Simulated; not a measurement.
# NH3 on Ir(110), longbridge start, 2x2 cell: work function, bands and core levels

Wanted: core-level shifts and unfolded surface bands for NH3 on Ir(110), longbridge start, 2x2 cell. Spin–orbit coupling is left out of the bands throughout.

Program: an electronic-structure code. Level of theory: DFT, PBE, plane-wave PAW, scalar-relativistic; PAW set soft_1. Results are calculated unless marked as measured.

**1. Starting point**

The cell holds 5 atoms: 5 Ir. Cell: a = 3.870 Å, b = 2.737 Å, c = 20.473 Å, α = 90.0°, β = 90.0°, γ = 90.0°. It derives from Ir. Vacuum lies along c.

**2. The clean face**

The clean face is the reference for what the added atoms change.

input.yaml

```yaml
crystal:
  lattice:
    - [3.87, 0.0, 0.0]
    - [0.0, 2.7365032432, 0.0]
    - [0.0, 0.0, 20.4730064864]
  atoms:
    - { symbol: Ir, position: [0.0, 0.0, 0.633663966] }
    - { symbol: Ir, position: [0.5, 0.5, 0.566831983] }
    - { symbol: Ir, position: [0.0, 0.0, 0.5] }
    - { symbol: Ir, position: [0.5, 0.5, 0.433168017] }
    - { symbol: Ir, position: [0.0, 0.0, 0.366336034] }
kpoints:
  mp_grid: { grid: [10, 14, 1] }
scf:
  occupations: { method: fermi_dirac, width: 0.05 }
  n_extra_bands: 12
hamiltonian:
  xc: pbe
  pseudopotentials: { kind: paw, paw: { folder: soft_1 } }
output:
  forces: true
  write_potential: true
  volumetric_format: []
  dos:
    projected: true
    de: 0.05
    e_range: [-30, 12]
    method: { smearing: { sigma: 0.1, scheme: gaussian } }
efield:
  axis: 3
  dipole_correction: true
relax:
  f_tol: 0.03
  max_steps: 50
  constraints: [{ sites: [2, 3, 4] }]
```

Started as:

```sh
dft run input.yaml --threads 8 --pin off --max-ram 23552MiB --backend cpu --events-out ev --progress --plain --runs-dir out
```

Numbers of over 12 decimals in the logs are rounded to 6 here.

The log of the run:

```text
scf.n_extra_bands = 12 over 43 filled bands (N_el = 85.0): the run solves 55 bands
Engine: dft, aarch64-unknown-linux-gnu
Pseudopotentials: kind: paw
Pseudopotential: Ir, paw, valence charge 17, recommended cutoff 420 eV (normal), soft_1/Ir.paw
Functional definition: PBE
  parameter kappa = 0.804
  parameter beta = 0.066725
  exchange = pbe_x(kappa = kappa, mu = beta*pi^2/3)
  correlation = pbe_c(beta = beta)
Crystal: 5 atoms, lattice volume = 216.815 Å³
Basis set: ecut = 420 eV, 4241 PW (Γ), exchange–correlation on 54×40×288 points (8 copies of the dense FFT grid, shifted against one another)
Bands: 55, of which v1, the nominal top of the filled ones, is band 43 counted from 1 (42 counted from 0)
Symmetry: 4 space group operations
k-points: 48 of 140
Non-local potential: Ir, projectors of the file, l = 0: 3, l = 1: 2, l = 2: 2, l = 3: 1
PAW form: soft (Blöchl's): semilocal exchange-correlation on the pseudo side does not see the compensation charge
PAW one-centre angular grid: Ir, 590 points (default); XC on 64 Gauss nodes
Initial density: superposition of atomic densities (neutral atoms: chi_scale 0, normalization atom)
Initial wavefunctions: pseudopotential atomic-orbital guess
Functional: x = pbe(κ = 0.804, μ = 0.219515), c = pbe(β = 0.066725)
SCF iter   1: F=—  HF=-59680.886538 eV  |F-HF|=—  |Δ(HF+E_count)|=         —  Δρ=2.93e-2  dr2=3.28e0  ethr=3.10e-3  p=0.000 e·Å  D=6.64e-14 V/Å  ΔV_dip=-0.00 eV  dr2_dipole=4.38e-7  V_vac-E_F(+/−)=6.53/6.53 eV  ⟨swp⟩=8.5  Hψ=12352  notcnv=0  defer=22
efield: sawtooth ramp at fractional position 0.9500 (placed from the atoms, in the widest stretch of the axis that holds none; the zero of the levels goes with the place), width 0.1000; the density the first Hamiltonian is built on has a dipole p = 0.000 e·Å; the dipole correction subtracts the counter field D = 6.64e-14 V/Å, which shifts the + side's vacuum level by -0.00 eV against the − side's; the planar-averaged density in the ramp window peaks in size at 5.5e-7 e/Å³
preconditioner: auto → LDOS  [metal: Δε(μ)=0.014 eV  Ē_g=7.490 eV  σ=0.050 eV  W_gap=0.07  n_scr=42 (ndim 8)  ℏωp=16.9 eV  f_vac=0.571  D(μ)=7.16/eV (n_scr^D=46)  β→1.0]
SCF iter   2: F=—  HF=-59680.871353 eV  |F-HF|=—  |Δ(HF+E_count)|=   1.52e-2  Δρ=2.89e-2  dr2=3.80e0  ethr=3.10e-3  p=-0.000 e·Å  D=-3.79e-5 V/Å  ΔV_dip=0.00 eV  dr2_dipole=4.17e-7  V_vac-E_F(+/−)=4.58/4.58 eV  ⟨swp⟩=3.4  Hψ=6735  notcnv=0  defer=134
SCF iter   3: F=—  HF=-59680.084027 eV  |F-HF|=—  |Δ(HF+E_count)|=   7.87e-1  Δρ=4.44e-3  dr2=8.37e-2  ethr=3.10e-3  p=-0.000 e·Å  D=-1.10e-5 V/Å  ΔV_dip=0.00 eV  dr2_dipole=8.78e-8  V_vac-E_F(+/−)=5.44/5.44 eV  ⟨swp⟩=3.1  Hψ=4935  notcnv=0  defer=137
SCF iter   4: F=—  HF=-59680.068412 eV  |F-HF|=—  |Δ(HF+E_count)|=   1.56e-2  Δρ=1.71e-3  dr2=9.33e-3  ethr=9.85e-5  p=-0.000 e·Å  D=-4.53e-6 V/Å  ΔV_dip=0.00 eV  dr2_dipole=7.32e-12  V_vac-E_F(+/−)=5.14/5.13 eV  ⟨swp⟩=2.5  Hψ=4719  notcnv=0  defer=143
SCF iter   5: F=—  HF=-59680.068106 eV  |F-HF|=—  |Δ(HF+E_count)|=   3.07e-4  Δρ=6.35e-4  dr2=1.70e-3  ethr=1.10e-5  p=-0.000 e·Å  D=-3.23e-6 V/Å  ΔV_dip=0.00 eV  dr2_dipole=2.33e-10  V_vac-E_F(+/−)=5.05/5.05 eV  ⟨swp⟩=2.3  Hψ=4421  notcnv=0  defer=143
SCF iter   6: F=—  HF=-59680.068214 eV  |F-HF|=—  |Δ(HF+E_count)|=   1.09e-4  Δρ=2.65e-4  dr2=2.61e-4  ethr=2.00e-6  p=-0.000 e·Å  D=-1.80e-6 V/Å  ΔV_dip=0.00 eV  dr2_dipole=2.23e-11  V_vac-E_F(+/−)=5.01/5.01 eV  ⟨swp⟩=2.2  Hψ=3851  notcnv=0  defer=143
SCF iter   7: F=—  HF=-59680.068208 eV  |F-HF|=—  |Δ(HF+E_count)|=   6.50e-6  Δρ=9.83e-5  dr2=5.78e-5  ethr=3.07e-7  p=-0.000 e·Å  D=-5.78e-7 V/Å  ΔV_dip=0.00 eV  dr2_dipole=1.93e-13  V_vac-E_F(+/−)=4.99/4.99 eV  ⟨swp⟩=2.3  Hψ=4157  notcnv=0  defer=143
SCF iter   8: F=-59680.068202 eV  HF=-59680.068201 eV  |F-HF|=1.84e-7  |Δ(HF+E_count)|=   6.12e-6  Δρ=3.42e-5  dr2=3.67e-6  ethr=2.65e-8  p=-0.000 e·Å  D=-3.40e-7 V/Å  ΔV_dip=0.00 eV  dr2_dipole=2.85e-13  V_vac-E_F(+/−)=4.99/4.99 eV  ⟨swp⟩=19.6  Hψ=28035  notcnv=0
SCF 1 converged in 8 iterations: F = -59680.068202 eV  dr2 = 3.67e-6
  greatest PAW one-centre occupation: 1.000 electrons in one spin orbital (limit 2), on the Ir atom at site 2 (counted from 0), in its partial waves of l = 0
relax step   1: F+E_penalty+E_count = -59680.06820166 eV  Δ(F+E_penalty+E_count) = +0.000e0 eV  max|allowed force component| = 1.847e0 eV/Å  Δτ_max = 0.0000 Å  (8 SCF iters, dr2 threshold 2.25e-5 eV, accepted)
Initial density: handed on by an earlier stage of this run
Initial wavefunctions: those handed on with the density
SCF iter   1: F=—  HF=-59680.305220 eV  |F-HF|=—  |Δ(HF+E_count)|=         —  Δρ=1.66e-2  dr2=3.66e0  ethr=3.10e-3  p=-0.000 e·Å  D=-1.26e-6 V/Å  ΔV_dip=0.00 eV  dr2_dipole=1.30e0  V_vac-E_F(+/−)=4.93/4.93 eV  ⟨swp⟩=4.8  Hψ=7006  notcnv=0  defer=63
efield: sawtooth ramp at fractional position 0.9500 (handed on by an earlier solve), width 0.1000; the density the first Hamiltonian is built on has a dipole p = -0.000 e·Å; the dipole correction subtracts the counter field D = -1.26e-6 V/Å, which shifts the + side's vacuum level by +0.00 eV against the − side's; the planar-averaged density in the ramp window peaks in size at 3.4e-6 e/Å³
preconditioner: auto → LDOS  [metal: Δε(μ)=0.011 eV  Ē_g=7.257 eV  σ=0.050 eV  W_gap=0.05  n_scr=42 (ndim 8)  ℏωp=16.9 eV  f_vac=0.586  D(μ)=7.66/eV (n_scr^D=56)  β→1.0]
SCF iter   2: F=—  HF=-59680.224586 eV  |F-HF|=—  |Δ(HF+E_count)|=   8.06e-2  Δρ=6.52e-3  dr2=1.91e-1  ethr=3.10e-3  p=0.024 e·Å  D=1.97e-2 V/Å  ΔV_dip=-0.40 eV  dr2_dipole=7.27e-2  V_vac-E_F(+/−)=4.57/4.98 eV  ⟨swp⟩=2.2  Hψ=3403  notcnv=0  defer=129
SCF iter   3: F=—  HF=-59680.213998 eV  |F-HF|=—  |Δ(HF+E_count)|=   1.06e-2  Δρ=2.13e-3  dr2=2.49e-2  ethr=2.25e-4  p=0.013 e·Å  D=1.08e-2 V/Å  ΔV_dip=-0.22 eV  dr2_dipole=2.90e-3  V_vac-E_F(+/−)=4.71/4.93 eV  ⟨swp⟩=2.9  Hψ=4193  notcnv=0  defer=140
SCF iter   4: F=—  HF=-59680.212318 eV  |F-HF|=—  |Δ(HF+E_count)|=   1.68e-3  Δρ=1.02e-3  dr2=7.00e-3  ethr=2.93e-5  p=0.014 e·Å  D=1.17e-2 V/Å  ΔV_dip=-0.24 eV  dr2_dipole=7.52e-4  V_vac-E_F(+/−)=4.69/4.93 eV  ⟨swp⟩=2.1  Hψ=4011  notcnv=0  defer=140
SCF iter   5: F=—  HF=-59680.212519 eV  |F-HF|=—  |Δ(HF+E_count)|=   2.02e-4  Δρ=3.50e-4  dr2=4.06e-4  ethr=8.24e-6  p=0.013 e·Å  D=1.06e-2 V/Å  ΔV_dip=-0.22 eV  dr2_dipole=6.19e-8  V_vac-E_F(+/−)=4.70/4.92 eV  ⟨swp⟩=1.8  Hψ=2927  notcnv=0  defer=140
[...]
preconditioner: auto → LDOS  [metal: Δε(μ)=0.006 eV  Ē_g=7.155 eV  σ=0.050 eV  W_gap=0.03  n_scr=42 (ndim 8)  ℏωp=16.9 eV  f_vac=0.583  D(μ)=8.06/eV (n_scr^D=56)  β→1.0]
SCF iter   2: F=—  HF=-59680.238226 eV  |F-HF|=—  |Δ(HF+E_count)|=   6.50e-3  Δρ=1.57e-3  dr2=6.44e-3  ethr=3.07e-4  p=0.007 e·Å  D=6.12e-3 V/Å  ΔV_dip=-0.13 eV  dr2_dipole=4.05e-6  V_vac-E_F(+/−)=4.79/4.92 eV  ⟨swp⟩=2.5  Hψ=3173  notcnv=0  defer=138
SCF iter   3: F=—  HF=-59680.238115 eV  |F-HF|=—  |Δ(HF+E_count)|=   1.12e-4  Δρ=1.02e-3  dr2=6.11e-3  ethr=7.57e-6  p=0.009 e·Å  D=7.83e-3 V/Å  ΔV_dip=-0.16 eV  dr2_dipole=3.78e-5  V_vac-E_F(+/−)=4.77/4.93 eV  ⟨swp⟩=3.0  Hψ=5786  notcnv=0  defer=138
SCF iter   4: F=—  HF=-59680.236801 eV  |F-HF|=—  |Δ(HF+E_count)|=   1.31e-3  Δρ=3.57e-4  dr2=6.95e-4  ethr=7.18e-6  p=0.008 e·Å  D=6.97e-3 V/Å  ΔV_dip=-0.14 eV  dr2_dipole=7.59e-5  V_vac-E_F(+/−)=4.78/4.92 eV  ⟨swp⟩=2.0  Hψ=3883  notcnv=0  defer=138
SCF iter   5: F=—  HF=-59680.236855 eV  |F-HF|=—  |Δ(HF+E_count)|=   5.39e-5  Δρ=1.15e-4  dr2=5.62e-5  ethr=8.18e-7  p=0.008 e·Å  D=7.08e-3 V/Å  ΔV_dip=-0.14 eV  dr2_dipole=5.92e-7  V_vac-E_F(+/−)=4.78/4.92 eV  ⟨swp⟩=2.0  Hψ=3819  notcnv=0  defer=138
SCF iter   6: F=-59680.236856 eV  HF=-59680.236857 eV  |F-HF|=1.03e-6  |Δ(HF+E_count)|=   1.48e-6  Δρ=3.48e-5  dr2=5.63e-6  ethr=5.42e-8  p=0.009 e·Å  D=7.10e-3 V/Å  ΔV_dip=-0.15 eV  dr2_dipole=3.01e-7  V_vac-E_F(+/−)=4.78/4.92 eV  ⟨swp⟩=19.0  Hψ=24851  notcnv=0
SCF 3 converged in 6 iterations: F = -59680.236856 eV  dr2 = 5.63e-6
  Residual-converged pass: ⟨swp⟩=1.0  Hψ=2832  notcnv=0  max |occ|·‖R‖ = 7.0e-9 eV (tolerance 1.0e-8 eV)  dr2=5.63e-6  dr2_onsite=5.74e-8  max |Δocc| = 2.1e-10
relax step   3: F+E_penalty+E_count = -59680.23685568 eV  Δ(F+E_penalty+E_count) = -2.434e-2 eV  max|allowed force component| = 8.120e-2 eV/Å  Δτ_max = 0.0540 Å  (6 SCF iters, dr2 threshold 4.60e-5 eV, accepted)
SCF iter   1: F=—  HF=-59680.237361 eV  |F-HF|=—  |Δ(HF+E_count)|=         —  Δρ=5.30e-4  dr2=3.70e-3  ethr=4.36e-5  p=0.009 e·Å  D=7.10e-3 V/Å  ΔV_dip=-0.15 eV  dr2_dipole=1.40e-3  V_vac-E_F(+/−)=4.78/4.93 eV  ⟨swp⟩=2.0  Hψ=3962  notcnv=0  defer=125
efield: sawtooth ramp at fractional position 0.9500 (handed on by an earlier solve), width 0.1000; the density the first Hamiltonian is built on has a dipole p = 0.009 e·Å; the dipole correction subtracts the counter field D = 7.10e-3 V/Å, which shifts the + side's vacuum level by -0.15 eV against the − side's; the planar-averaged density in the ramp window peaks in size at 3.8e-6 e/Å³
preconditioner: auto → LDOS  [metal: Δε(μ)=0.008 eV  Ē_g=7.163 eV  σ=0.050 eV  W_gap=0.04  n_scr=42 (ndim 8)  ℏωp=16.9 eV  f_vac=0.583  D(μ)=8.07/eV (n_scr^D=56)  β→1.0]
SCF iter   2: F=—  HF=-59680.237274 eV  |F-HF|=—  |Δ(HF+E_count)|=   8.75e-5  Δρ=1.98e-4  dr2=1.08e-4  ethr=4.35e-6  p=0.008 e·Å  D=6.64e-3 V/Å  ΔV_dip=-0.14 eV  dr2_dipole=3.99e-7  V_vac-E_F(+/−)=4.79/4.92 eV  ⟨swp⟩=1.8  Hψ=3299  notcnv=0  defer=133
SCF iter   3: F=—  HF=-59680.237289 eV  |F-HF|=—  |Δ(HF+E_count)|=   1.54e-5  Δρ=1.29e-4  dr2=1.01e-4  ethr=1.27e-7  p=0.008 e·Å  D=6.86e-3 V/Å  ΔV_dip=-0.14 eV  dr2_dipole=7.91e-7  V_vac-E_F(+/−)=4.78/4.92 eV  ⟨swp⟩=3.0  Hψ=5536  notcnv=0  defer=133
SCF iter   4: F=—  HF=-59680.237262 eV  |F-HF|=—  |Δ(HF+E_count)|=   2.72e-5  Δρ=4.58e-5  dr2=1.12e-5  ethr=1.19e-7  p=0.008 e·Å  D=6.76e-3 V/Å  ΔV_dip=-0.14 eV  dr2_dipole=1.17e-6  V_vac-E_F(+/−)=4.79/4.92 eV  ⟨swp⟩=2.0  Hψ=3588  notcnv=0  defer=133
SCF iter   5: F=—  HF=-59680.237094 eV  |F-HF|=—  |Δ(HF+E_count)|=   1.68e-4  Δρ=1.36e-5  dr2=7.73e-7  ethr=1.31e-8  p=0.008 e·Å  D=6.78e-3 V/Å  ΔV_dip=-0.14 eV  dr2_dipole=4.79e-10  V_vac-E_F(+/−)=4.79/4.92 eV  ⟨swp⟩=2.0  Hψ=3775  notcnv=0  defer=133
SCF iter   6: F=-59680.237095 eV  HF=-59680.237095 eV  |F-HF|=1.27e-7  |Δ(HF+E_count)|=   1.44e-7  Δρ=3.86e-6  dr2=6.84e-8  ethr=1.18e-10  p=0.008 e·Å  D=6.78e-3 V/Å  ΔV_dip=-0.14 eV  dr2_dipole=1.03e-8  V_vac-E_F(+/−)=4.79/4.92 eV  ⟨swp⟩=14.8  Hψ=21345  notcnv=0
SCF 4 converged in 6 iterations: F = -59680.237095 eV  dr2 = 6.84e-8
relax step   4: F+E_penalty+E_count = -59680.23709471 eV  Δ(F+E_penalty+E_count) = -2.390e-4 eV  max|allowed force component| = 2.823e-3 eV/Å  Δτ_max = 0.0062 Å  (6 SCF iters, accepted)
NSCF: frozen V_eff on 48 k-points
the band table was solved once a step of the walk had ended and its energy, with any forces and stress, was formed, with the checks that follow a solve (14090 applications of the Hamiltonian). They found nothing against the state; the energy, forces and stress were not computed again (output.eigenvalues in the input reference)
WARN: The output density's exchange-correlation potential varies sharply where the density is thin. Do not read a vacuum level from v_tot or v_xc, or from such a field of the output density. On a cell that repeats whose density bears no net charge and no dipole along the vacuum's axis use v_es (v_loc + v_h of the components); under efield.dipole_correction with no amplitude use v_es + v_field, which holds any externa [...]
SCF converged after 6 iterations
Free energy (F): -59680.237095 eV
Harris-Foulkes:  -59680.237095 eV  (|F-HF|=1.27e-7)
Internal energy: -59680.171304 eV  (E = F + TS)
E sigma→0 (E₀):  -59680.204200 eV
Entropy (-TS):   -0.065790 eV (-13.158 meV/atom)
Fermi energy:    5.079309 eV
Dipole field:    D = 0.006915 V/Å  (p = 0.008285 e·Å, saw-weighted, corrected)
Work function:   Φ+ = 4.7839 eV   Φ− = 4.9255 eV
Levels:          The Fermi level and band energies are counted from a zero that moves with the ramp; work functions are not
--- Per-component energies (eV) ---
  E_band       = -2126.105343
  E_kinetic    = 2690.958565
  E_local      = -100909.008956  (includes V_loc(G=0)·N_el)
  E_nonlocal   = 951.119187
  E_hartree    = 48909.179066
  E_xc         = -1144.365320
  E_vxc        = -1273.932992  (∫ρ·V_xc dr)
  E_paw        = -46326.159112  (= ΣΔE_a)
  E_vpaw       = -1403.608518  (= ΣTr[D̂ρ^β])
  E_aug_tail   = 0.001797  (compensation charges beyond the density's cutoff)
  E_efield     = 0.000029  (sawtooth field / dipole correction)
  E_vefield    = 0.007491  (∫n·V_field dr)
  E_ewald      = 36148.103440
  E_smearing   = -0.065790  (= −TS)
  E_closure    = -0.000000  (closes the sum)
  Σ components = -59680.237095   (vs F -59680.237095, Δ=0.00e0)
--- Forces (eV/Å), atoms counted from 1 ---
  atom   1  Ir    -0.00000000     0.00000000    -0.00282315
  atom   2  Ir     0.00000000    -0.00000000     0.00232115
  atom   3  Ir    -0.00000000     0.00000000    -0.80842885
  atom   4  Ir    -0.00000000    -0.00000000    -1.06880899
  atom   5  Ir     0.00000000     0.00000000     1.87780910
  max |Σ_I F_I| component: 6.93e-5 eV/Å
--- Band table (eV; the first three rows and the last of 48) ---
  k-point 0: bands = [... 39 lower, 4.1232, 4.1620, 4.3559, 4.6418, 5.1827, 5.1830, 5.6734, 5.8933, ... 8 higher]
  k-point 1: bands = [... 39 lower, 3.9941, 4.3370, 4.5202, 4.6720, 4.9751, 5.2747, 5.5294, 5.9939, ... 8 higher]
  k-point 2: bands = [... 39 lower, 4.1861, 4.4929, 4.6074, 4.7089, 4.8840, 5.2718, 5.4935, 5.6079, ... 8 higher]
  k-point 47: bands = [... 39 lower, 4.7645, 5.7344, 5.9881, 6.0354, 6.0733, 6.1681, 6.2778, 6.6353, ... 8 higher]
--- Relaxed structure (4 steps of the walk, 4 accepted, 0 SCFs on fresh bases) ---
  F+E_penalty+E_count = -59680.23709471 eV   max|allowed force component| = 2.823e-3 eV/Å
  atoms:
    - { symbol: Ir, position: [-5.796400090564971e-18, 0, 0.627085] }
    - { symbol: Ir, position: [0.500000, 0.500000, 0.570323] }
    - { symbol: Ir, position: [0.0, 0.0, 0.5] }
    - { symbol: Ir, position: [0.500000, 0.500000, 0.433168017] }
    - { symbol: Ir, position: [0.0, 0.0, 0.366336034] }
```

Run time: 25 s. Hardware: 8 threads of Arm Neoverse V2, shared host; peak memory 1.1 GiB; 3.2 min of CPU time.

The steps of the relaxation:

| step | energy less that of the first step (eV) | largest force component (eV/Å) |
| --- | --- | --- |
| 1 | 0.0000 | 1.8472 |
| 2 | -0.1443 | 0.8582 |
| 3 | -0.1687 | 0.0812 |
| 4 | -0.1689 | 0.0028 |

The run keeps the 4 symmetry operations that it works with, so distortions that break them were not tested.

The atoms that moved most (Å):

```
atom     dx     dy      dz  length
 Ir1  0.000  0.000  -0.135   0.135
 Ir2  0.000  0.000   0.071   0.071
```

Final coordinates:

```xyz
5
Lattice="3.8700 0.0000 0.0000 0.0000 2.7365 0.0000 0.0000 0.0000 20.4730" Properties=species:S:1:pos:R:3
Ir    0.0000    0.0000   12.8383
Ir    1.9350    1.3683   11.6762
Ir    0.0000    0.0000   10.2365
Ir    1.9350    1.3683    8.8683
Ir    0.0000    0.0000    7.5000
```

Numbers from this step:

* free energy: -59680.2371 eV
* energy at zero smearing: -59680.2042 eV
* smearing term TS: 0.06579 eV
* Fermi energy: 5.079 eV
* symmetry operations: 4
* zero of energy: Fermi level
* share of occupied states in no projected shell: 0.0201 of the occupied states in the window
* DOS at the Fermi level: 8.073 states/eV/cell
* work function, upper face: 4.785 eV
* work function, lower face: 4.924 eV

This run's widths, added to any smearing of the DOS itself: Gaussian 0.45 eV, Lorentzian 0.05 eV plus 0.03 an eV of depth. Table of intensity by binding energy, zero at the Fermi level; values in % of the maximum within 13 eV:

| binding energy (eV) | 21.2 eV | 40.8 eV | 1486.7 eV | 5950 eV |
| --- | --- | --- | --- | --- |
| -1.0 | 1.12 | 1.15 | 1.12 | 1.12 |
| -0.5 | 3.23 | 3.37 | 3.18 | 3.16 |
| 0.0 | 54.4 | 58.3 | 52.9 | 52.3 |
| 0.5 | 79.0 | 81.2 | 78.7 | 78.8 |
| 1.0 | 82.1 | 80.3 | 83.9 | 85.0 |
| 1.5 | 84.1 | 87.5 | 83.7 | 83.9 |
| 2.0 | 78.9 | 85.5 | 77.4 | 77.3 |
| 2.5 | 85.7 | 89.5 | 84.2 | 83.8 |
| 3.0 | 98.0 | 98.0 | 98.1 | 98.3 |
| 3.5 | 92.6 | 92.6 | 92.0 | 91.6 |
| 4.0 | 81.1 | 81.0 | 80.7 | 80.3 |
| 4.5 | 82.6 | 82.4 | 82.2 | 81.9 |
| 5.0 | 65.3 | 64.2 | 64.6 | 64.3 |
| 5.5 | 60.0 | 53.6 | 61.8 | 62.7 |
| 6.0 | 56.2 | 47.3 | 59.0 | 60.6 |
| 6.5 | 43.4 | 37.1 | 45.5 | 47.2 |
| 7.0 | 29.0 | 25.1 | 31.1 | 33.8 |
| 7.5 | 11.7 | 10.3 | 13.4 | 16.1 |
| 8.0 | 4.24 | 3.80 | 5.25 | 7.06 |
| 8.5 | 2.06 | 1.85 | 2.81 | 4.17 |
| 9.0 | 1.30 | 1.14 | 1.95 | 3.14 |
| 9.5 | 0.889 | 0.758 | 1.45 | 2.45 |
| 10.0 | 0.594 | 0.522 | 0.833 | 1.25 |
| 10.5 | 0.434 | 0.397 | 0.498 | 0.605 |
| 11.0 | 0.350 | 0.323 | 0.382 | 0.435 |
| 11.5 | - | 0.271 | 0.313 | 0.347 |

The planar mean, electrostatic potential oscillates, so the rows of the table below give means over windows of 0.5 Å about each position, cut where the curve ends. Its maxima inside the range that stand out by 2 % of the span (Å: eV): 8.10: -11.3, 9.53: -11.8, 10.95: -10.4. Its minima: 7.54: -13.9, 8.81: -14.9, 10.24: -15.0, 12.23: -15.9.

From the Fermi level. The planar mean, electrostatic potential by z; means over each step:

z (Å), planar mean, electrostatic potential (eV) and a bar from the least value:
```
      0.0        4.9 ##############################
      0.5        4.9 ##############################
      1.0        4.9 ##############################
      1.5        4.9 ##############################
      2.0        4.9 ##############################
      2.5        4.9 ##############################
      3.0        4.9 ##############################
      3.5        4.9 ##############################
      4.0        4.9 ##############################
      4.5        4.9 ##############################
      5.0        4.9 ##############################
      5.5        4.7 ##############################
      6.0        4.0 #############################
      6.5        1.2 #########################
      7.0       -7.1 #############
      7.5      -13.3 ####
      8.0      -11.9 ######
      8.5      -13.0 ####
      9.0      -14.4 ##
      9.5      -12.3 #####
     10.0      -13.9 ###
     10.5      -13.4 ####
     11.0      -11.1 #######
     11.5      -14.5 ##
     12.0      -15.9 
     12.5      -15.5 
     13.0      -13.0 ####
     13.5       -4.2 #################
     14.0        2.5 ##########################
     14.5        4.2 #############################
     15.0        4.6 ##############################
     15.5        4.7 ##############################
     16.0        4.8 ##############################
     16.5        4.8 ##############################
     17.0        4.8 ##############################
     17.5        4.8 ##############################
     18.0        4.8 ##############################
     18.5        4.8 ##############################
     19.0        4.8 ##############################
     19.5        4.8 ##############################
     20.0        4.8 ##############################
```

Recipe: projected DOS times atomic cross section and asymmetry factor (linear light, 0° from the polarisation), occupied states only, Fermi edge at 20 K, a Lorentzian width of 0.05 eV growing by 0.03 eV per eV of binding energy, and a resolution of 0.45 eV. Each atom is damped by exp[−depth/(λ cos θ)], θ = 75° from the normal, λ from the universal curve. Curves are cut 10 eV under the photon energy, above any shell that the free atom's threshold puts out of reach, or at the lower edge of the window: 11.2 eV at 21.2 eV, 11.6 eV at 40.8 eV, 11.6 eV at 1486.7 eV and 11.6 eV at 5950 eV. Matrix elements of the solid and inelastic losses aren't modelled, nor non-dipole terms, which matter above 3 keV.

[end of part 1 of 5]

[Logs are printed without paths, hosts, clocks, repeated set-up lines and the standing remarks that a program may print on its own settings, such as how far it seeks lower states.]

[Hosts, paths, dates, database ids (printed as entryN), source tags and the programs' standing remarks are cut or masked in the printed files.]

[Maps of the electrostatic potential energy from the program leave out the sawtooth potential of an applied field or a dipole correction, so their vacuum need not be flat; work functions include it.]
